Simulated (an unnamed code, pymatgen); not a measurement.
**What cell gives these lines?**

A single-phase powder gives the lines below with neutrons of λ = 1 Å. Its formula is Li4Lu. Its calculated density is 3.13 g/cm³.

The pattern is calculated, not measured: kinematic powder neutron diffraction, constant wavelength, bound coherent scattering lengths of natural elements, Lorentz factor 1/(sin² θ cos θ), nuclear scattering alone (pymatgen; isotropic B of 0.74 Å² (Lu) and 1.31 Å² (Li)). In this Laue class inequivalent planes fall at the same angle; a line is named by one strong member, which may differ between radiations. Listed are lines of intensity 2 or more between 0° and 50°.

| 2θ (°) | I |
| --- | --- |
| 10.233 | 100.0 |
| 14.491 | 45.2 |
| 18.295 | 44.0 |
| 20.549 | 14.0 |
| 23.006 | 8.1 |
| 23.416 | 48.1 |
| 27.647 | 19.9 |
| 29.221 | 18.3 |
| 31.036 | 16.1 |
| 31.349 | 34.5 |
| 32.761 | 7.9 |
| 34.694 | 24.2 |
| 35.539 | 15.4 |
| 37.078 | 12.8 |
| 37.513 | 8.9 |
| 40.004 | 7.0 |
| 40.661 | 7.2 |
| 41.401 | 4.9 |
| 43.148 | 8.1 |
| 43.385 | 20.8 |
| 45.382 | 13.9 |
| 46.649 | 13.1 |
| 47.010 | 5.7 |
| 47.890 | 7.0 |
| 48.461 | 17.4 |

Q: What are the crystal system, the lattice parameters and the possible space groups?

The lines index on tetragonal axes, where 1/d² = (h² + k²)/a² + l²/c². Least squares over the listed lines gives 1/a² = 0.015907 and 1/c² = 0.085186 Å⁻².

| 2θ (°) | 1/d² obs | hkl | 1/d² calc |
| --- | --- | --- | --- |
| 10.233 | 0.03181 | 110 | 0.03181 |
| 14.491 | 0.06363 | 200 | 0.06363 |
| 18.295 | 0.10109 | 101 | 0.10109 |
| 20.549 | 0.12726 | 220 | 0.12725 |
| 23.006 | 0.15907 | 310 | 0.15907 |
| 23.416 | 0.16471 | 121 | 0.16472 |
| 27.647 | 0.22835 | 301 | 0.22835 |
| 29.221 | 0.25451 | 400 | 0.25451 |
| 31.036 | 0.28631 | 330 | 0.28632 |
| 31.349 | 0.29197 | 321 | 0.29197 |
| 32.761 | 0.31813 | 240 | 0.31813 |
| 34.694 | 0.35559 | 411 | 0.35560 |
| 35.539 | 0.37256 | 112 | 0.37256 |
| 37.078 | 0.40437 | 202 | 0.40437 |

(The table shows the first 14 lines; the rest index alike.) Cell: a = 7.9289 Å, c = 3.4262 Å; volume 215.4 Å³.

All indices obey h+k+l=2n, so the lattice is body-centred (I). The space group sets no further condition on zones or rows. Absences alone leave I4, I-4, I4/m, I422, I4mm, I-4m2, I-42m and I4/mmm; intensities must choose among them. The listed lines don't settle it: they also obey conditions that the true group lacks (for one, 00l: l=4n), since the lines that break them are weak, overlapped or out of range. Groups such as I4_1 and I4_122, each with conditions of its own, can't be excluded from this list.

Z = ρV/(1.6605 M) = 3.13 × 215.4/(1.6605 × 202.73) = 2.00, so Z = 2.

Structure used (Li4Lu, I4/m (no. 87)):

| site | atom | x | y | z |
| --- | --- | --- | --- | --- |
| 2a | Lu | 0 | 0 | 0 |
| 8h | Li | 0.8777 | 0.6742 | 1/2 |

The structure is made up (other elements in a known structure type) and was relaxed with DFT (PBE) in that symmetry; it need not be stable.

Measured cost of the runs behind these results (Li4Lu), all on 4 threads of Arm Neoverse N1, shared host:

| program | run | level | atoms | k-mesh | cutoff | wall time |
| --- | --- | --- | --- | --- | --- | --- |
| pymatgen | neutron powder pattern | – | – | – | – | 1.9 s |
| unnamed code | cell relaxation | PBE | 5 | 7×7×7 | 420 eV | 63 s |

[A formula made up here can match a known compound.]
